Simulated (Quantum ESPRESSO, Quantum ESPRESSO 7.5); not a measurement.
**2H-CrSe2, 1 layer: vacuum convergence**

Which setting serves for 2H-CrSe2, 1 layer? The runs below step through one kind of setting.

Method: plane-wave DFT, PBE, SSSP efficiency pseudopotentials, in Quantum ESPRESSO 7.5.

### Step 1. Starting point

The cell holds 3 atoms: 2 Se and 1 Cr. Its edges and angles: a = 3.210 Å, b = 3.210 Å, c = 27.269 Å, α = 90.0°, β = 90.0°, γ = 120.0°. It derives from CrSe2. Vacuum lies along c.

This sheet is a model structure: its symmetry is held, and its stability is not tested here.

This run has no spin polarisation, although Cr can carry a moment. A spin-polarised state was not tried and may lie lower.

### Step 2. SCF with pw.x: 24 Å of vacuum

The first run is the reference of the series.

c0.in

```
&control
  prefix = 'c0'
  outdir = './out'
  pseudo_dir = './pseudo'
  calculation = 'scf'
  tprnfor = .true.
/
&system
  ibrav = 0
  nat = 3
  ntyp = 2
  ecutwfc = 45
  ecutrho = 360
  occupations = 'smearing'
  smearing = 'fd'
  degauss = 0.004
/
&electrons
  conv_thr = 1e-07
  mixing_beta = 0.4
  electron_maxstep = 120
  mixing_mode = 'local-TF'
/
ATOMIC_SPECIES
  Se  78.9710  Se_pbe_v1.uspp.F.UPF
  Cr  51.9961  cr_pbe_v1.5.uspp.F.UPF
CELL_PARAMETERS angstrom
  3.21000000000000 0.00000000000000 0.00000000000000
  -1.60500000000000 2.77994154614805 0.00000000000000
  0.00000000000000 0.00000000000000 27.26872513374863
ATOMIC_POSITIONS crystal
  Se  0.333333333333 0.666666666667 0.440064577319
  Cr  0.000000000000 0.000000000000 0.500000000000
  Se  0.333333333333 0.666666666667 0.559935422681
K_POINTS automatic
  12 12 1 0 0 0
```

Launch:

```
$ OMP_NUM_THREADS=1 mpirun -n 4 pw.x -nk 4 -in c0.in > c0.out
```

Output:

```text
Program PWSCF v.7.5 starts
[citation notice left out]

     Parallel version (MPI & OpenMP), running on       4 processor cores
     Number of MPI processes:                 4
     Threads/MPI process:                     1

     MPI processes distributed on     1 nodes
[...]
Current dimensions of program PWSCF are:
     Max number of different atomic species (ntypx) = 10
     Max number of k-points (npk) =  40000
     Max angular momentum in pseudopotentials (lmaxx) =  4
     Message from routine setup:
     using ibrav=0 with symmetry is DISCOURAGED, use correct ibrav instead

     K-points division:     npool     =       4
     Subspace diagonalization in iterative solution of the eigenvalue problem:
     a serial algorithm will be used

     G-vector sticks info
     --------------------
     sticks:   dense  smooth     PW     G-vecs:    dense   smooth      PW
     Sum         913     451    139               189491    66827   11203

     Using Slab Decomposition

     bravais-lattice index     =            0
     lattice parameter (alat)  =       6.0660  a.u.
     unit-cell volume          =    1642.1096 (a.u.)^3
     number of atoms/cell      =            3
     number of atomic types    =            2
     number of electrons       =        26.00
     number of Kohn-Sham states=           17
     kinetic-energy cutoff     =      45.0000  Ry
     charge density cutoff     =     360.0000  Ry
     scf convergence threshold =      1.0E-07
     mixing beta               =       0.4000
     number of iterations used =            8  local-TF  mixing
     Exchange-correlation=  SLA  PW   PBX  PBC
                           (   1   4   3   4   0   0   0)

     celldm(1)=   6.066021  celldm(2)=   0.000000  celldm(3)=   0.000000
     celldm(4)=   0.000000  celldm(5)=   0.000000  celldm(6)=   0.000000

     crystal axes: (cart. coord. in units of alat)
               a(1) = (   1.000000   0.000000   0.000000 )
               a(2) = (  -0.500000   0.866025   0.000000 )
               a(3) = (   0.000000   0.000000   8.494930 )

     reciprocal axes: (cart. coord. in units 2 pi/alat)
               b(1) = (  1.000000  0.577350 -0.000000 )
               b(2) = (  0.000000  1.154701  0.000000 )
               b(3) = (  0.000000 -0.000000  0.117717 )

     PseudoPot. # 1 for Se read from file:
     ./pseudo/Se_pbe_v1.uspp.F.UPF
     Pseudo is Ultrasoft + core correction, Zval =  6.0
     Generated by new atomic code, or converted to UPF format
     Using radial grid of  877 points,  6 beta functions with:
                l(1) =   0
                l(2) =   0
                l(3) =   1
                l(4) =   1
                l(5) =   2
                l(6) =   2
     Q(r) pseudized with  8 coefficients,  rinner =    1.300   1.300   1.300
                                                       1.300   1.300

     PseudoPot. # 2 for Cr read from file:
     ./pseudo/cr_pbe_v1.5.uspp.F.UPF
     Pseudo is Ultrasoft + core correction, Zval = 14.0
     Generated by new atomic code, or converted to UPF format
     Using radial grid of  857 points,  6 beta functions with:
                l(1) =   0
                l(2) =   0
                l(3) =   1
                l(4) =   1
                l(5) =   2
                l(6) =   2
     Q(r) pseudized with  8 coefficients,  rinner =    0.950   0.950   0.950
                                                       0.950   0.950

     atomic species   valence    mass     pseudopotential
     Se                6.00    78.97100     Se( 1.00)
     Cr               14.00    51.99610     Cr( 1.00)

     12 Sym. Ops. (no inversion) found

   Cartesian axes

     site n.     atom                  positions (alat units)
         1        Se     tau(   1) = (  -0.0000000   0.5773503   3.7383178  )
         2        Cr     tau(   2) = (   0.0000000   0.0000000   4.2474650  )
         3        Se     tau(   3) = (  -0.0000000   0.5773503   4.7566122  )

     number of k points=    19  Fermi-Dirac smearing, width (Ry)=  0.0040
                       cart. coord. in units 2pi/alat
        k(    1) = (   0.0000000   0.0000000   0.0000000), wk =   0.0138889
        k(    2) = (   0.0000000   0.0962250   0.0000000), wk =   0.0833333
        k(    3) = (   0.0000000   0.1924501   0.0000000), wk =   0.0833333
        k(    4) = (   0.0000000   0.2886751   0.0000000), wk =   0.0833333
        k(    5) = (   0.0000000   0.3849002   0.0000000), wk =   0.0833333
        k(    6) = (   0.0000000   0.4811252   0.0000000), wk =   0.0833333
        k(    7) = (   0.0000000  -0.5773503   0.0000000), wk =   0.0416667
        k(    8) = (   0.0833333   0.1443376   0.0000000), wk =   0.0833333
        k(    9) = (   0.0833333   0.2405626   0.0000000), wk =   0.1666667
        k(   10) = (   0.0833333   0.3367877   0.0000000), wk =   0.1666667
[...]
k(   19) = (   0.3333333   0.5773503   0.0000000), wk =   0.0277778

     Dense  grid:   189491 G-vectors     FFT dimensions: (  40,  40, 320)

     Smooth grid:    66827 G-vectors     FFT dimensions: (  25,  25, 225)

     Estimated max dynamical RAM per process >     280.56 MB

     Estimated total dynamical RAM >     983.45 MB

     Check: negative core charge=   -0.000001

     Initial potential from superposition of free atoms

     starting charge      24.9998, renormalised to      26.0000

     negative rho (up, down):  1.526E-03 0.000E+00
     Starting wfcs are   18 randomized atomic wfcs

     total cpu time spent up to now is        2.5 secs

     per-process dynamical memory:   116.1 Mb

     Self-consistent Calculation

     iteration #  1     ecut=    45.00 Ry     beta= 0.40
     Davidson diagonalization with overlap
     ethr =  1.00E-02,  avg # of iterations =  3.0

     negative rho (up, down):  1.197E-03 0.000E+00

     total cpu time spent up to now is        4.4 secs

     total energy              =    -262.83079400 Ry
     estimated scf accuracy    <       0.60505792 Ry

     iteration #  2     ecut=    45.00 Ry     beta= 0.40
[...]
negative rho (up, down):  1.158E-03 0.000E+00

[...]
total energy              =    -262.85108134 Ry
     estimated scf accuracy    <       0.38468251 Ry

     iteration #  3     ecut=    45.00 Ry     beta= 0.40
[...]
negative rho (up, down):  1.447E-03 0.000E+00

[...]
total energy              =    -262.76275129 Ry
     estimated scf accuracy    <       0.24328751 Ry

     iteration #  4     ecut=    45.00 Ry     beta= 0.40
[...]
negative rho (up, down):  1.034E-03 0.000E+00

[...]
total energy              =    -262.80232209 Ry
     estimated scf accuracy    <       0.01535950 Ry

     iteration #  5     ecut=    45.00 Ry     beta= 0.40
[...]
negative rho (up, down):  9.991E-04 0.000E+00

[...]
total energy              =    -262.80073904 Ry
     estimated scf accuracy    <       0.02330244 Ry

     iteration #  6     ecut=    45.00 Ry     beta= 0.40
[...]
negative rho (up, down):  1.008E-03 0.000E+00

[...]
total energy              =    -262.80047338 Ry
     estimated scf accuracy    <       0.01410104 Ry

     iteration #  7     ecut=    45.00 Ry     beta= 0.40
[...]
negative rho (up, down):  9.935E-04 0.000E+00

[...]
total energy              =    -262.80225624 Ry
     estimated scf accuracy    <       0.00263154 Ry

     iteration #  8     ecut=    45.00 Ry     beta= 0.40
[...]
negative rho (up, down):  3.952E-03 0.000E+00

[...]
total energy              =    -262.80057304 Ry
     estimated scf accuracy    <       0.01683009 Ry

     iteration #  9     ecut=    45.00 Ry     beta= 0.40
[...]
negative rho (up, down):  9.335E-03 0.000E+00

[...]
total energy              =    -262.80168849 Ry
     estimated scf accuracy    <       0.00167987 Ry

     iteration # 10     ecut=    45.00 Ry     beta= 0.40
[...]
negative rho (up, down):  1.228E-02 0.000E+00

[...]
total energy              =    -262.80040962 Ry
     estimated scf accuracy    <       0.01390249 Ry

     iteration # 11     ecut=    45.00 Ry     beta= 0.40
[...]
negative rho (up, down):  8.984E-03 0.000E+00

[...]
total energy              =    -262.80119210 Ry
     estimated scf accuracy    <       0.00042021 Ry

     iteration # 12     ecut=    45.00 Ry     beta= 0.40
[...]
negative rho (up, down):  4.981E-03 0.000E+00

[...]
total energy              =    -262.80116470 Ry
     estimated scf accuracy    <       0.00017205 Ry

     iteration # 13     ecut=    45.00 Ry     beta= 0.40
[...]
negative rho (up, down):  2.867E-03 0.000E+00

[...]
total energy              =    -262.80114103 Ry
     estimated scf accuracy    <       0.00004369 Ry

     iteration # 14     ecut=    45.00 Ry     beta= 0.40
[...]
negative rho (up, down):  1.618E-03 0.000E+00

[...]
total energy              =    -262.80114574 Ry
     estimated scf accuracy    <       0.00000726 Ry

     iteration # 15     ecut=    45.00 Ry     beta= 0.40
[...]
negative rho (up, down):  1.426E-03 0.000E+00

[...]
total energy              =    -262.80114889 Ry
     estimated scf accuracy    <       0.00000028 Ry

     iteration # 16     ecut=    45.00 Ry     beta= 0.40
[...]
negative rho (up, down):  1.423E-03 0.000E+00

[...]
total energy              =    -262.80114917 Ry
     estimated scf accuracy    <       0.00000020 Ry

     iteration # 17     ecut=    45.00 Ry     beta= 0.40
[...]
negative rho (up, down):  1.401E-03 0.000E+00

[...]
End of self-consistent calculation

          k = 0.0000 0.0000 0.0000 (  8463 PWs)   bands (ev):

   -73.3942 -44.7824 -44.6889 -44.6889 -16.3532 -15.4719  -7.2016  -3.9219
    -3.2121  -3.2121  -2.5590  -2.5590  -2.1360   0.9087   0.9087   0.9984
     0.9984

          k = 0.0000 0.0962 0.0000 (  8417 PWs)   bands (ev):

   -73.3937 -44.7815 -44.6938 -44.6901 -16.2538 -15.3906  -7.0925  -3.9683
    -3.4585  -3.1593  -2.6735  -2.6122  -2.1443   0.4794   0.5040   0.8224
     0.9388

          k = 0.0000 0.1925 0.0000 (  8427 PWs)   bands (ev):

   -73.3925 -44.7791 -44.7069 -44.6933 -15.9655 -15.1553  -6.7826  -4.1806
    -4.1554  -3.0121  -2.9613  -2.9129  -2.2127  -0.2531  -0.1062   0.3992
     1.0006

          k = 0.0000 0.2887 0.0000 (  8413 PWs)   bands (ev):

   -73.3908 -44.7758 -44.7249 -44.6976 -15.5223 -14.7955  -6.3388  -5.2423
    -4.7328  -3.3415  -3.3093  -2.8037  -2.3938  -0.6461  -0.1349  -0.0825
     1.0509

          k = 0.0000 0.3849 0.0000 (  8389 PWs)   bands (ev):

   -73.3891 -44.7725 -44.7427 -44.7019 -14.9974 -14.3748  -6.4748  -5.7626
    -5.6854  -3.6191  -3.5057  -2.5880  -2.5603  -0.7076  -0.4856   0.2211
     1.0750

          k = 0.0000 0.4811 0.0000 (  8344 PWs)   bands (ev):

   -73.3879 -44.7701 -44.7558 -44.7051 -14.5320 -14.0096  -7.3465  -6.4925
    -5.4269  -3.8273  -3.5378  -2.5661  -2.4277  -0.7399  -0.6528   0.6368
     1.0811

[...]
the Fermi energy is    -1.4068 ev

!    total energy              =    -262.80114920 Ry
     estimated scf accuracy    <       0.00000003 Ry
     smearing contrib. (-TS)   =      -0.00000408 Ry
     internal energy E=F+TS    =    -262.80114512 Ry

     The total energy is F=E-TS. E is the sum of the following terms:
     one-electron contribution =   -1732.25141615 Ry
     hartree contribution      =     866.03043945 Ry
     xc contribution           =     -81.80017996 Ry
     ewald contribution        =     685.22001154 Ry

     convergence has been achieved in  17 iterations

     negative rho (up, down):  1.401E-03 0.000E+00

     Forces acting on atoms (cartesian axes, Ry/au):

     atom    1 type  1   force =    -0.00000000   -0.00000000    0.03429188
     atom    2 type  2   force =    -0.00000000    0.00000000    0.00000000
     atom    3 type  1   force =    -0.00000000   -0.00000000   -0.03429188

     Total force =     0.048496     Total SCF correction =     0.000014

[...]
=------------------------------------------------------------------------------=
   JOB DONE.
=------------------------------------------------------------------------------=
```

It took 45 s on 4 MPI ranks of Intel Xeon Platinum 8488C (Sapphire Rapids), shared host; peak memory 1.1 GiB; 3 min of CPU time.

This step gave:

| Item | Value |
| --- | --- |
| free energy | -3575.5918 eV |
| Fermi energy | -1.407 eV |
| valence top, on the run's zero | -1.791 eV |
| conduction bottom, on the run's zero | -1.009 eV |
| gap by band count | 0.7816 eV |

The program's own clock; routines nest. Time by routine:

| routine | wall time (s) | calls |
| --- | --- | --- |
| PWSCF | 44.43 | 1 |
| electrons | 41.07 | 1 |
| c_bands | 12.8 | 17 |
| cegterg | 10.62 | 85 |
| sum_band | 9.46 | 17 |
| h_psi | 8.36 | 311 |
| mix_rho | 8.15 | 17 |
| vloc_psi | 6.97 | 311 |
| newd | 6.94 | 18 |
| fftw | 6.58 | 8655 |
| v_of_rho | 3.83 | 18 |
| ffts | 3.34 | 2003 |
| fft | 2.38 | 243 |
| init_run | 2.26 | 1 |

The run needed 17 iterations to bring the estimated error under 1e-07 Ry; the largest force on any atom, held or free, is 0.88 eV/Å.

### Step 3. Electrostatic potential

The vacuum level is read from the electrostatic potential (plot_num = 11), averaged over planes.

c0.pot.in

```
&inputpp
  prefix = 'c0'
  outdir = './out'
  filplot = 'c0.pot.dat'
  plot_num = 11
/
```

Launch:

```
$ OMP_NUM_THREADS=1 mpirun -n 4 pp.x -in c0.pot.in > c0.pot.out
```

Output:

```text
[banner, memory and clock lines left out]
Program POST-PROC v.7.5 starts

          URL

     ./out/c0.save/

     IMPORTANT: XC functional enforced from input :
     Exchange-correlation= PBE
                           (   1   4   3   4   0   0   0)
     Any further DFT definition will be discarded
     Please, verify this is what you really want

     Check: negative core charge=   -0.000001

     negative rho (up, down):  1.401E-03 0.000E+00

     Calling punch_plot, plot_num =  11
     Writing data to file  c0.pot.dat
     Message from routine chdens:
     namelist plot not found or invalid, exiting
```

Run time: 2.9 s. Hardware: 4 MPI ranks; peak memory 0.51 GiB.

This step gave:

- potential in the middle of the vacuum, over the valence top: 5.146 eV

Electrostatic potential energy of an electron; zero at the highest filled level of the SCF mesh. Table of potential energy, planar mean by z:

```csv
z (Å),"potential energy, planar mean (eV)"
0,5.15
1,5.15
2,5.15
3,5.15
4,5.15
5,5.15
6,5.15
7,5.15
8,5.15
9,5.14
10,5.00
11,2.24
12,-17.3
13,-5.07
14,-10.7
15,-14.3
16,-1.30
17,4.82
18,5.13
19,5.14
20,5.15
21,5.15
22,5.15
23,5.15
24,5.15
25,5.15
26,5.15
27,5.15
```

Inside the slab this potential holds the local part of the pseudopotentials, which can be repulsive at the nuclei; only its value in the vacuum has a meaning of its own.

### Step 4. Ground state: 18 Å of vacuum

c2.in, as its differences from the input of step 2:

```diff
@@ -1,3 +1,3 @@
 &control
-  prefix = 'c0'
+  prefix = 'c2'
   outdir = './out'
@@ -29,7 +29,7 @@
   -1.60500000000000 2.77994154614805 0.00000000000000
-  0.00000000000000 0.00000000000000 27.26872513374863
+  0.00000000000000 0.00000000000000 21.26872513374863
 ATOMIC_POSITIONS crystal
-  Se  0.333333333333 0.666666666667 0.440064577319
+  Se  0.333333333333 0.666666666667 0.423156533521
   Cr  0.000000000000 0.000000000000 0.500000000000
-  Se  0.333333333333 0.666666666667 0.559935422681
+  Se  0.333333333333 0.666666666667 0.576843466479
 K_POINTS automatic
```

Launch:

```
$ OMP_NUM_THREADS=1 mpirun -n 4 pw.x -nk 4 -in c2.in > c2.out
```

Output:

```text
[banner, memory and clock lines left out]
Program PWSCF v.7.5 starts
[...]
Message from routine setup:
[...]
number of electrons       =        26.00
     number of Kohn-Sham states=           17
     kinetic-energy cutoff     =      45.0000  Ry
     charge density cutoff     =     360.0000  Ry
[...]
number of k points=    19  Fermi-Dirac smearing, width (Ry)=  0.0040
[...]
Dense  grid:   147843 G-vectors     FFT dimensions: (  40,  40, 243)
[...]
negative rho (up, down):  1.397E-03 0.000E+00
     Starting wfcs are   18 randomized atomic wfcs
[...]
negative rho (up, down):  1.195E-03 0.000E+00
[...]
estimated scf accuracy    <       0.60473135 Ry
[...]
negative rho (up, down):  1.156E-03 0.000E+00
[...]
estimated scf accuracy    <       0.38466179 Ry
[...]
negative rho (up, down):  1.060E-03 0.000E+00
[...]
estimated scf accuracy    <       0.24339051 Ry
[...]
negative rho (up, down):  1.071E-03 0.000E+00
[...]
estimated scf accuracy    <       0.01477790 Ry
[...]
negative rho (up, down):  9.957E-04 0.000E+00
[...]
estimated scf accuracy    <       0.02386378 Ry
[...]
negative rho (up, down):  1.015E-03 0.000E+00
[...]
estimated scf accuracy    <       0.01389095 Ry
[...]
negative rho (up, down):  1.028E-03 0.000E+00
[...]
estimated scf accuracy    <       0.00251017 Ry
[...]
negative rho (up, down):  3.792E-03 0.000E+00
[...]
estimated scf accuracy    <       0.01598104 Ry
[...]
negative rho (up, down):  7.942E-03 0.000E+00
[...]
estimated scf accuracy    <       0.00137019 Ry
[...]
negative rho (up, down):  8.647E-03 0.000E+00
[...]
estimated scf accuracy    <       0.00992333 Ry
[...]
negative rho (up, down):  3.723E-03 0.000E+00
[...]
estimated scf accuracy    <       0.00016794 Ry
[...]
negative rho (up, down):  2.112E-03 0.000E+00
[...]
estimated scf accuracy    <       0.00003663 Ry
[...]
negative rho (up, down):  1.418E-03 0.000E+00
[...]
estimated scf accuracy    <       0.00000724 Ry
[...]
negative rho (up, down):  1.330E-03 0.000E+00
[...]
estimated scf accuracy    <       0.00000045 Ry
[...]
negative rho (up, down):  1.317E-03 0.000E+00
[...]
the Fermi energy is    -0.4596 ev
!    total energy              =    -262.80114935 Ry
     estimated scf accuracy    <       0.00000003 Ry
     smearing contrib. (-TS)   =      -0.00000407 Ry
     internal energy E=F+TS    =    -262.80114528 Ry
[...]
one-electron contribution =   -1243.15814441 Ry
     hartree contribution      =     622.38836990 Ry
     xc contribution           =     -81.80016308 Ry
     ewald contribution        =     439.76879232 Ry
     convergence has been achieved in  15 iterations
     negative rho (up, down):  1.317E-03 0.000E+00
[...]
Total force =     0.048511     Total SCF correction =     0.000048
[...]
```

Elapsed: 30 s, on 4 MPI ranks; peak memory 0.91 GiB.

Read from the output:

```
Fermi energy                         : -0.4596 eV
valence top, on the run's zero       : -0.8437 eV
conduction bottom, on the run's zero : -0.06165 eV
gap by band count                    : 0.7820 eV
```

The program's own clock; routines nest. Time by routine:

```
  routine  wall time (s)  calls
    PWSCF          28.94      1
electrons          21.77      1
  c_bands           7.02     15
  cegterg           5.75     75
 sum_band           5.12     15
    h_psi           4.45    276
     newd           4.09     16
 init_run           3.99      1
  mix_rho           3.75     15
 vloc_psi           3.56    276
     fftw           3.37   7717
 v_of_rho           2.37     16
     ffts           1.96   1669
  potinit           1.82      1
```

### Step 5. Electrostatic potential

c2.pot.in

```
&inputpp
  prefix = 'c2'
  outdir = './out'
  filplot = 'c2.pot.dat'
  plot_num = 11
/
```

Launch:

```
$ OMP_NUM_THREADS=1 mpirun -n 4 pp.x -in c2.pot.in > c2.pot.out
```

Elapsed: 1.7 s, on 4 MPI ranks; peak memory 0.16 GiB.

This step gave:

* potential in the middle of the vacuum, over the valence top: 5.145 eV

Counted from each run's own zero (the valence top), the vacuum level differs from the first run's by -0 meV.

(Continued in part 2 of 2.)

[Logs are printed without paths, hosts, clocks, repeated set-up lines and the standing remarks that a program may print on its own settings, such as how far it seeks lower states.]

[Hosts, paths, dates, database ids (printed as entryN), source tags and the programs' standing remarks are cut or masked in the printed files.]

[Maps of the electrostatic potential energy from the unnamed code leave out the sawtooth potential of an applied field or a dipole correction, so their vacuum need not be flat; planar profiles and work functions include it.]
